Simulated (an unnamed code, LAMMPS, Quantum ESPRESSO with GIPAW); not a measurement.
# P2Si4Na4O15: which units give the 17O lines?

The model is a phosphosilicate glass of 25 atoms, P2Si4Na4O15, relaxed by DFT. Its 17O parameters were calculated by GIPAW (PBE, shifts against liquid water), field gradients by PAW.

Simulated spectrum: 17O fast MAS, 16.4 T (94.7 MHz), central transition to second order, lines broadened by 8 ppm; rigid lattice, with dipolar and J couplings and satellite transitions left out.

(δ (ppm), intensity): (130.0, 0.00), (124.1, 0.00), (118.2, 0.00), (112.3, 0.00), (106.4, 0.00), (100.5, 0.01), (94.6, 0.03), (88.6, 0.08), (82.7, 0.26), (76.8, 0.48), (70.9, 0.68), (66.0, 0.74), (65.0, 0.74), (59.1, 0.66), (53.2, 0.65), (47.2, 0.90), (41.3, 1.00), (35.4, 0.96), (29.5, 0.81), (23.6, 0.64), (17.7, 0.51), (11.8, 0.44), (5.8, 0.35), (-0.1, 0.24), (-6.0, 0.19), (-11.9, 0.12), (-17.8, 0.05), (-23.7, 0.03), (-29.6, 0.02), (-35.6, 0.01), (-41.5, 0.00), (-47.4, 0.00), (-53.3, 0.00), (-59.2, 0.00), (-65.1, 0.00), (-71.0, 0.00), (-76.5, 0.00)

Well-separated maxima, weaker and overlapping ones left out (ppm: height): 66.0: 0.74, 41.3: 1.00.

| line | δ_iso (ppm) | span on the shift scale (ppm) | \|C_Q\| (MHz) | η_Q |
| --- | --- | --- | --- | --- |
| 1 | 94.4 | 87.2 | 6.48 | 0.59 |
| 2 | 88.8 | 76.6 | 7.60 | 0.36 |
| 3 | 88.4 | 64.2 | 5.03 | 0.14 |
| 4 | 85.7 | 83.3 | 5.19 | 0.32 |
| 5 | 85.3 | 87.6 | 7.72 | 0.17 |
| 6 | 82.4 | 81.5 | 5.94 | 0.14 |
| 7 | 77.6 | 73.3 | 5.65 | 0.19 |
| 8 | 70.0 | 97.7 | 8.02 | 0.21 |
| 9 | 58.2 | 56.8 | 5.47 | 0.46 |
| 10 | 49.9 | 49.9 | 2.92 | 0.10 |
| 11 | 48.5 | 72.3 | 6.10 | 0.39 |
| 12 | 47.7 | 65.3 | 5.94 | 0.29 |
| 13 | 43.2 | 66.1 | 6.33 | 0.39 |
| 14 | 41.9 | 68.9 | 3.15 | 0.05 |
| 15 | 36.8 | 81.8 | 6.73 | 0.13 |

Which structural unit stands behind each line?

In the model: bridging P-O-Si: lines 1, 2, 5, 8; non-bridging P-O: lines 3, 4, 6, 7; bridging Si-O-Si: lines 9, 11, 12, 13, 15; non-bridging Si-O: lines 10, 14. Some classes lie closer than the error of the calculation, or overlap, so these parameters alone don't settle every line.

| atom | surroundings | further | mean bond (Å) | bridge angle (°) | δ_iso (ppm) |
| --- | --- | --- | --- | --- | --- |
| O22 | bridging P-O-Si | near 1 Na | 1.668 | 125 | 94.4 |
| O13 | bridging P-O-Si | near 1 Na | 1.635 | 131 | 88.8 |
| O14 | non-bridging P-O | near 2 Na | 1.477 | - | 88.4 |
| O25 | non-bridging P-O | near 2 Na | 1.524 | - | 85.7 |
| O21 | bridging P-O-Si | near 1 Na | 1.639 | 142 | 85.3 |
| O11 | non-bridging P-O | near 2 Na | 1.543 | - | 82.4 |
| O23 | non-bridging P-O | near 2 Na | 1.542 | - | 77.6 |
| O17 | bridging P-O-Si | near 1 Na | 1.626 | 145 | 70.0 |
| O19 | bridging Si-O-Si | near 1 Na | 1.641 | 130 | 58.2 |
| O12 | non-bridging Si-O | near 2 Na | 1.570 | - | 49.9 |
| O15 | bridging Si-O-Si | near 1 Na | 1.649 | 143 | 48.5 |
| O24 | bridging Si-O-Si | near 1 Na | 1.634 | 146 | 47.7 |
| O20 | bridging Si-O-Si | near 1 Na | 1.637 | 143 | 43.2 |
| O18 | non-bridging Si-O | near 3 Na | 1.560 | - | 41.9 |
| O16 | bridging Si-O-Si | near 1 Na | 1.640 | 164 | 36.8 |

Non-bridging oxygens have smaller couplings than bridging ones (mean P_Q 4.7 against 6.8 MHz), as their bonds to the modifiers are more ionic. Over the 5 sites of class bridging Si-O-Si, δ_iso falls with the mean bridging angle, by 0.60 ppm for each degree (correlation -0.93; few points, so a rough guide). A cell this small, quenched at 20 K/ps, samples local units but gives no reliable shares of them. In tests on four oxide crystals this set-up gave field gradients 4 to 9 % above those of a second PAW code at oxygen, and 6 % below at Al in corundum. The k mesh (2×2×2, shifted) is coarse and was not converged for this cell. The reference line of 17O has a scatter of 5.0 ppm.

Measured cost of this study's runs, whether or not they are used above (PBE, Na4Si4P2O15, 25 atoms, k-mesh 2×2×2), on shared hosts:

| program | run | cutoff | hardware | wall time |
| --- | --- | --- | --- | --- |
| unnamed code | SCF and fields at the nuclei | 420 eV | 4 threads of Arm Neoverse V2 | 6.9 s |

Each time is that of one step. Some steps read the files of earlier runs, which need not all be listed here.

[Hosts, paths, dates, database ids (printed as entryN), source tags and the programs' standing remarks are cut or masked in the printed files.]

[Where a shifted k mesh is named, it is that of the shielding runs; field gradients and relaxations by the unnamed code can have run on the unshifted mesh.]

[This study's Quantum ESPRESSO runs used a patched development version (8.0dev).]
